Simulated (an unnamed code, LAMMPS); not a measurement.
# Ionic liquid EMIM+ Br- at 450 K (160 atoms) in motion, part 2 of 2

How do the atoms of ionic liquid EMIM+ Br- at 450 K (160 atoms) move, and what local order do they keep?

unnamed code; Kohn-Sham DFT, PBEsol, PAW (set soft_2), plane waves.

The cell: 48 C, 16 N, 88 H and 8 Br. The network of contacts between molecules at the start is that of the classical potential that made the cell. The functional has no dispersion term. The density was typed from a rule of thumb and may lie off the real one at this temperature. Only the Γ point is sampled, in a cell whose shortest periodic width is 12 Å.

So far, density (g/cm³): step 5 (local order late in the run) 1.41.

## 6. Single point at the last frame (continued)

Density of states as counts of states in windows of 1 eV (from the Fermi level), total and the larger projections:

| from (eV) | to (eV) | total | C p | H s | N p | Br p | C s |
| --- | --- | --- | --- | --- | --- | --- | --- |
| -18 | -16 | 0.0 | 0.0 | 0.0 | 0.0 | 0.0 | 0.0 |
| -16 | -15 | 15.2 | 1.6 | 2.0 | 3.8 | 0.0 | 7.1 |
| -15 | -14 | 16.3 | 0.6 | 2.0 | 5.1 | 0.0 | 8.2 |
| -14 | -13 | 15.7 | 1.6 | 3.3 | 3.0 | 0.0 | 6.8 |
| -13 | -12 | 18.1 | 1.1 | 1.2 | 1.2 | 0.0 | 1.4 |
| -12 | -11 | 19.5 | 4.3 | 2.9 | 4.9 | 0.0 | 4.5 |
| -11 | -10 | 17.7 | 5.9 | 3.2 | 3.7 | 0.0 | 3.8 |
| -10 | -9 | 14.3 | 6.0 | 3.1 | 1.6 | 0.0 | 2.9 |
| -9 | -8 | 15.0 | 6.7 | 3.2 | 2.9 | 0.0 | 1.6 |
| -8 | -7 | 29.8 | 14.6 | 5.0 | 8.3 | 0.0 | 1.1 |
| -7 | -6 | 55.2 | 29.8 | 12.7 | 9.6 | 0.2 | 1.7 |
| -6 | -5 | 32.5 | 19.7 | 8.2 | 3.7 | 0.1 | 0.3 |
| -5 | -4 | 33.1 | 20.2 | 9.9 | 2.2 | 0.2 | 0.2 |
| -4 | -3 | 23.3 | 11.7 | 8.2 | 2.8 | 0.3 | 0.1 |
| -3 | -2 | 15.0 | 6.5 | 2.4 | 5.7 | 0.2 | 0.1 |
| -2 | -1 | 15.4 | 12.8 | 0.5 | 1.2 | 0.7 | 0.1 |
| -1 | 0 | 45.1 | 2.0 | 0.4 | 0.3 | 41.5 | 0.4 |
| 0 | 1 | 2.9 | 0.2 | 0.0 | 0.1 | 2.6 | 0.0 |
| 1 | 2 | 0.0 | 0.0 | 0.0 | 0.0 | 0.0 | 0.0 |
| 2 | 3 | 8.1 | 4.5 | 0.5 | 2.4 | 0.1 | 0.1 |
| 3 | 4 | 19.5 | 11.8 | 1.4 | 4.1 | 0.2 | 0.5 |
| 4 | 5 | 16.2 | 5.4 | 4.1 | 0.9 | 0.1 | 1.6 |

With fixed occupations the program's Fermi level is the highest filled level; weight inside the gap is the broadening of levels at its edges.

Between -23 and -18 eV lie 32 more states.

The levels nearest the highest filled one (over half full), pooled over k-points and spins:

| level less the highest filled one (eV) | occupation |
| --- | --- |
| -0.182 | 2 |
| -0.159 | 2 |
| -0.137 | 2 |
| -0.0711 | 2 |
| -0.0031 | 2 |
| 0 | 2 |
| 2.79 | 0 |
| 2.82 | 0 |
| 2.89 | 0 |
| 2.96 | 0 |
| 3.02 | 0 |
| 3.04 | 0 |

Valence density in the ac plane at fractional y = 0.001, with atoms of H and C and N and Br within 0.2 Å of it. It is the smooth field of the valence electrons, not physical close to the nuclei.

Ten steps, logarithmic in the rise over the least value, from '0' (0.0 e/Å³) to '9' (3.4 e/Å³), each cell a mean:
```
5654312357777532100001244333443333
3444211345665421000011112345666533
2222111233443210000111112367767653
1000001233321100000011112467657753
1000013456421000000001111356777642
0000135677532110000111111234554321
0001357888654432111222222112222110
0001357888777764212232221100000000
0001245567888763111221110000000000
0000012246787642100000000011110000
0000000124665421000000001223321100
0000000012332100000000012456653210
0000000000110000000000023577765310
0000000000000000000000123577775320
0000000111000000000011123466664310
0000000111111111111245432334432110
2100000000011111124567742112211122
5421000000000001235677642111111346
7632000000000001235676432222112578
8754210000000000124677655664223678
9987421000110000124788877775323578
8998521122332111124577888754212346
7997422235555321112345678642101135
6775322356776531111112477632111134
```
Columns run along a (12.2 Å), rows up along c (12.2 Å). Atoms in or near the plane, at fractional coordinates: H at (0.64, 0.31), H at (0.71, 0.01), H at (0.77, 0.15), C at (0.98, 0.18), N at (0.05, 0.10), C at (0.33, 0.62), C at (0.24, 0.71), Br at (0.85, 0.86).

Electrostatic potential energy in the ac plane at fractional y = 0.001, with atoms of H and C and N and Br within 0.2 Å of it. With pseudopotentials it is smooth inside the atoms' cores, unlike the true potential.

Values in eV, 13 rows by 16 columns, each cell a mean:
```
 -1   0   4   5 -11 -21   3   6   6   5   4   1   4  -1   2   5
  5   4   4   5   4   4   6   6   6   5   5   6  -8 -43 -33   4
  6   5   4   0  -3   4   6   6   5   5   5   6   0 -24 -14   6
  6   5   0 -33 -26   1   1   4   5   4   5   5   6   6   7   7
  6   5   2  -9 -19 -37 -13   3   4   4   5   6   6   7   7   7
  6   5   5   5  -2 -17   1   5   5   5   6   6   6   6   7   7
  6   6   6   6   6   5   5   5   5   5   6   6  -8 -15   4   7
  6   6   6   6   6   5   5   5   5   5   5   5 -16 -26   2   7
  5   6   6   7   6   5   4   4   4   1 -13   4   5   5   6   6
  0   5   6   6   6   6   5   5   0 -15  -9   4   5   5   4  -1
-26   1   5   6   6   6   6   5   2 -12  -7  -1 -11   2   1 -35
-35 -27   3   6   6   6   6   5   3 -13 -24 -31  -7   4   4  -7
-17 -10   4   5  -5 -13   4   6   5   3  -2 -23   2   6   6   2
```
Columns run along a (12.2 Å; values clipped at the 3rd and 97th percentile), rows up along c (12.2 Å). Atoms in or near the plane, at fractional coordinates: H at (0.64, 0.31), H at (0.71, 0.01), H at (0.77, 0.15), C at (0.98, 0.18), N at (0.05, 0.10), C at (0.33, 0.62), C at (0.24, 0.71), Br at (0.85, 0.86).

Mean intrinsic-atomic-orbital charges: Br -0.76, C -0.24, H +0.20, N +0.02 e. The largest share in the top eV of filled states is Br p (93 % of the projected weight), and in the lowest eV of empty states C p (62 % of the projected weight).

A closer look about C59, which bears the longest force: 13 atoms, nearest first, numbered in the order of the input, with positions taken from that point.

| atom | x | y | z | distance (Å) | intrinsic-atomic-orbital charge (e) | Fx | Fy | Fz (eV/Å) |
| --- | --- | --- | --- | --- | --- | --- | --- | --- |
| C59 | 0.00 | 0.00 | 0.00 | 0.00 | -0.20 | 0.32 | 0.30 | 5.09 |
| H69 | -0.19 | -0.85 | 0.71 | 1.12 | 0.19 | -0.20 | 0.28 | -0.48 |
| H70 | 1.01 | 0.36 | 0.42 | 1.15 | 0.17 | -0.90 | -0.42 | -0.86 |
| C58 | 0.07 | -0.39 | -1.36 | 1.42 | -0.51 | 0.12 | 2.10 | -3.15 |
| N60 | -0.91 | 1.10 | 0.41 | 1.48 | 0.00 | 0.08 | 0.56 | 0.01 |
| H66 | 1.01 | -0.91 | -1.43 | 1.97 | 0.23 | 0.89 | -0.48 | -0.40 |
| H67 | 0.17 | 0.64 | -1.91 | 2.02 | 0.14 | -0.25 | -1.93 | 0.10 |
| H68 | -0.68 | -1.05 | -1.81 | 2.21 | 0.19 | -0.32 | 0.36 | 0.26 |
| C61 | -0.50 | 2.23 | 1.08 | 2.52 | -0.13 | 1.52 | 0.94 | -0.78 |
| C65 | -2.19 | 1.28 | 0.12 | 2.54 | 0.01 | -0.82 | -0.55 | -0.27 |
| H71 | 0.59 | 2.34 | 1.25 | 2.72 | 0.19 | -0.65 | 0.05 | 0.28 |
| H76 | -2.85 | 0.52 | -0.29 | 2.91 | 0.23 | -0.15 | 0.10 | -0.07 |
| H16 | 0.97 | -1.64 | 2.27 | 2.96 | 0.20 | 0.31 | 0.16 | -0.81 |

## 7. What came out

```
mean temperature, second half                                : 481.8 K
temperature swing, second half                               : 17.32 K
slope of the conserved energy against time, by least squares : -0.0192 meV/atom/ps
free energy per atom                                         : -257.3710 eV/atom
pressure                                                     : 0.3829 GPa
r.m.s. force component                                       : 1.059 eV/Å
gap (highest filled to lowest empty level)             : 2.789 eV
wall time of the 3 DFT runs                                  : 34 min
```

**Reading.** Over the second half of 125 fs the temperature averages 482 K with swings of 17 K r.m.s. The conserved energy stays within 0.21 meV/atom, peak to peak. The run spans 0.12 ps, too short for its means to be equilibrium values. The highest filled and lowest empty levels differ by 2.79 eV (at Γ alone); a semilocal functional tends to put such gaps too low. In a disordered cell it changes from sample to sample and from frame to frame.

Caveats: The pressure of a single frame lacks the kinetic term, about 0.59 GPa here.

Wall times in the study that this comes from, which may hold more runs than are used here (H11C6BrN2, 160 atoms), on shared hosts:

| program | run | level | k-mesh | cutoff | hardware | wall time |
| --- | --- | --- | --- | --- | --- | --- |
| unnamed code | SCF | PBEsol | 1×1×1 | 420 eV | 4 threads of Arm Neoverse V2 | 16 s |
| unnamed code | dynamics of 250 steps | PBEsol | 1×1×1 | 420 eV | 4 threads of Arm Neoverse V2 | 34 min |
| unnamed code | SCF and DOS | PBEsol | 1×1×1 | 420 eV | 4 threads of Arm Neoverse V2 | 29 s |

[Logs are printed without paths, hosts, clocks, repeated set-up lines and the standing remarks that a program may print on its own settings, such as how far it seeks lower states.]

[Hosts, paths, dates, database ids (printed as entryN), source tags and the programs' standing remarks are cut or masked in the printed files.]
